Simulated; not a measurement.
# Transmission past a defect: (2,2) C nanotube, B in place of one C, part 2 of 5

What does the defect do to the conductance?

DFT PBE, plane waves, PAW; relaxation of a wire's period (the session's first sound run).

So far. Step 2 (Relaxation of atoms and period): The cell's length comes to 2.582 Å with spin left out.

**3. The wire at its relaxed period**

This step: DFT PBE, plane waves, PAW; channels and complex bands of a perfect wire.

At the relaxed period the Bloch states of the perfect wire are found at each energy: those that move forward count the open channels, and those that decay describe how a disturbance dies away inside the wire itself. An energy step of 0.05 eV is too coarse for the program's thermal average, and saves time.

File input.yaml:

```yaml
crystal:
  lattice:
    - [9.512, 0.0, 0.0]
    - [0.0, 9.512, 0.0]
    - [0.0, 0.0, 2.582402732]
  atoms:
    - { symbol: C, position: [0.620001145, 0.586690418, 0.0] }
    - { symbol: C, position: [0.636341847, 0.442004633, 0.0] }
    - { symbol: C, position: [0.413309582, 0.620001145, 0.5] }
    - { symbol: C, position: [0.557995367, 0.636341847, 0.5] }
    - { symbol: C, position: [0.442004633, 0.363658153, 0.5] }
    - { symbol: C, position: [0.586690418, 0.379998855, 0.5] }
    - { symbol: C, position: [0.363658153, 0.557995367, 0.0] }
    - { symbol: C, position: [0.379998855, 0.413309582, 0.0] }
kpoints:
  mp_grid: { grid: [1, 1, 31] }
scf:
  occupations: { method: fermi_dirac, width: 0.05 }
hamiltonian:
  xc: pbe
output:
  transmission:
    e_range: [-1.5, 1.5]
    de: 0.05
    kmesh: [1, 1]
    reduced_basis: true
    leads: [[0, 0]]
basis:
  ecutwfc: "340 eV"
```

Command:

```
$ dft run input.yaml --threads 8 --pin off --max-ram 16384MiB --backend cpu --events-out ev --progress --plain --runs-dir out
```

Numbers of over 12 decimals in the logs are rounded to 6 here.

The program printed:

```text
Warning: basis.ecutwfc = 340 eV is below the records' recommended 420 eV, and the density's cutoff is lower with it unless basis.ecutrho_ratio is high enough to keep the records' density cutoff: compare with a run at a higher cutoff
[...]
Crystal: 8 atoms, lattice volume = 233.651 Å³
Basis set: ecut = 340 eV, 3311 PW (Γ)
Bands: 24, of which v1, the nominal top of the filled ones, is band 16 counted from 1 (15 counted from 0)
Symmetry: 8 space group operations
[...]
k-points: 16 of 31
[...]
SCF iter   1: F=—  HF=-1998.671958 eV  |F-HF|=—  |Δ(HF+E_count)|=         —  Δρ=8.39e-3  dr2=8.87e-2  ethr=1.77e-3  ⟨swp⟩=8.2  Hψ=2416  notcnv=0  defer=2
[...]
SCF iter   7: F=-1998.670684 eV  HF=-1998.670684 eV  |F-HF|=1.97e-9  |Δ(HF+E_count)|=   6.55e-8  Δρ=9.30e-7  dr2=2.51e-9  ethr=2.05e-10  ⟨swp⟩=2.7  Hψ=1276  notcnv=0
SCF 1 converged in 7 iterations: F = -1998.670684 eV  dr2 = 2.51e-9
[...]
transmission: 4 of 4 steps passed
SCF converged after 7 iterations
Free energy (F): -1998.670684 eV
[...]
Internal energy: -1998.644153 eV  (E = F + TS)
E sigma→0 (E₀):  -1998.657418 eV
Entropy (-TS):   -0.026531 eV (-3.316 meV/atom)
Fermi energy:    -0.936786 eV
[...]
--- Band table (eV; the first three rows and the last of 16) ---
  k-point 0: bands = [... 12 lower, -4.7333, -4.5566, -3.5482, -1.2292, -0.2162, 0.8665, 2.1688, 2.1688, ... 4 higher]
  k-point 1: bands = [... 12 lower, -4.7199, -4.5811, -3.6207, -1.1953, -0.2028, 0.8770, 2.1722, 2.1722, ... 4 higher]
  k-point 2: bands = [... 12 lower, -4.6806, -4.6545, -3.8312, -1.1107, -0.1647, 0.9070, 2.1699, 2.1699, ... 4 higher]
  k-point 15: bands = [... 12 lower, -5.1086, -4.6333, -2.7687, -2.7687, -0.9269, -0.9269, 1.6157, 1.6873, ... 4 higher]
--- Transmission ---
  basis      : 641 plane waves across, 4 finite elements along
  points     : 1, standing for a mesh of 1 x 1
  energies   : 61 from -1.500000 to 1.500000 eV about the Fermi level, 0.050000 eV apart; the leads are filled to 0.000000 eV, and channels, transmission and decay are at 0.000000 eV
  crystal 0  : C8, at the sites [0, 0], period 2.5824 Å: whole cells are its period
    offset         : up to 0.0000 Å between an atom of the period and one for which it stands
    channels       : 2.000000e0 a spin
    conductance    : none, the energies end too early or step too widely for 300 K: set another output.transmission.e_range or a lower de, or, where they end at an eighth of basis.ecutwfc, a higher one
```

It took 76 s on 8 threads of Arm Neoverse V1, shared host; peak memory 4.4 GiB.

This step gave:

```
energy at zero smearing                                  : -1998.6574 eV
channels at the energy nearest the Fermi level, one spin : 2
band gap                                                 : 0 eV
```

The open channels of the lead, one spin by energy, zero at the Fermi level:

| energy (eV) | open channels of the lead, one spin |
| --- | --- |
| -1.50 | 1 |
| -1.40 | 1 |
| -1.30 | 1 |
| -1.20 | 1 |
| -1.10 | 1 |
| -1.00 | 1 |
| -0.90 | 1 |
| -0.80 | 1 |
| -0.65 | 1 |
| -0.55 | 1 |
| -0.45 | 1 |
| -0.35 | 1 |
| -0.25 | 2 |
| -0.15 | 2 |
| -0.05 | 2 |
| 0.00 | 2 |
| 0.05 | 2 |
| 0.15 | 2 |
| 0.25 | 2 |
| 0.35 | 2 |
| 0.45 | 2 |
| 0.55 | 2 |
| 0.65 | 2 |
| 0.80 | 3 |
| 0.90 | 3 |
| 1.00 | 3 |
| 1.10 | 3 |
| 1.20 | 3 |
| 1.30 | 3 |
| 1.40 | 3 |
| 1.50 | 3 |

The slowest values at each energy, most degenerate partners merged, listed up to 1.5 1/Å. Im kz of the slowest decaying states against energy, zero at the Fermi level:

| energy (eV) | decay 1 (Å⁻¹) | decay 2 (Å⁻¹) | decay 3 (Å⁻¹) | decay 4 (Å⁻¹) |
| --- | --- | --- | --- | --- |
| -1.50 | 0.184 | 0.285 | 0.306 | 0.411 |
| -1.35 | 0.207 | 0.296 | 0.300 | 0.413 |
| -1.20 | 0.220 | 0.283 | 0.314 | 0.415 |
| -1.05 | 0.225 | 0.269 | 0.327 | 0.417 |
| -0.90 | 0.224 | 0.251 | 0.339 | 0.418 |
| -0.75 | 0.217 | 0.227 | 0.349 | 0.419 |
| -0.60 | 0.196 | 0.203 | 0.359 | 0.419 |
| -0.45 | 0.147 | 0.183 | 0.368 | 0.419 |
| -0.30 | 0.154 | 0.376 | 0.419 | 0.672 |
| -0.15 | 0.109 | 0.383 | 0.419 | 0.419 |
| 0.00 | 0.0654 | 0.390 | 0.418 | 0.569 |
| 0.15 | 0.162 | 0.396 | 0.416 | 0.508 |
| 0.30 | 0.214 | 0.401 | 0.415 | 0.438 |
| 0.45 | 0.253 | 0.352 | 0.406 | 0.413 |
| 0.60 | 0.232 | 0.286 | 0.410 | 0.410 |
| 0.75 | 0.314 | 0.407 | 0.413 | 0.692 |
| 0.90 | 0.339 | 0.404 | 0.415 | 0.692 |
| 1.05 | 0.363 | 0.400 | 0.415 | 0.681 |
| 1.20 | 0.385 | 0.395 | 0.411 | 0.625 |
| 1.35 | 0.391 | 0.400 | 0.406 | 0.567 |
| 1.50 | 0.367 | 0.385 | 0.426 | 0.514 |

At the computed energy nearest the Fermi level there are 2 channels a spin.

(Part 2 of 5 ends here.)

[Logs are printed without paths, hosts, clocks, repeated set-up lines and the standing remarks that a program may print on its own settings, such as how far it seeks lower states.]

[Hosts, paths, dates, database ids (printed as entryN), source tags and the programs' standing remarks are cut or masked in the printed files.]
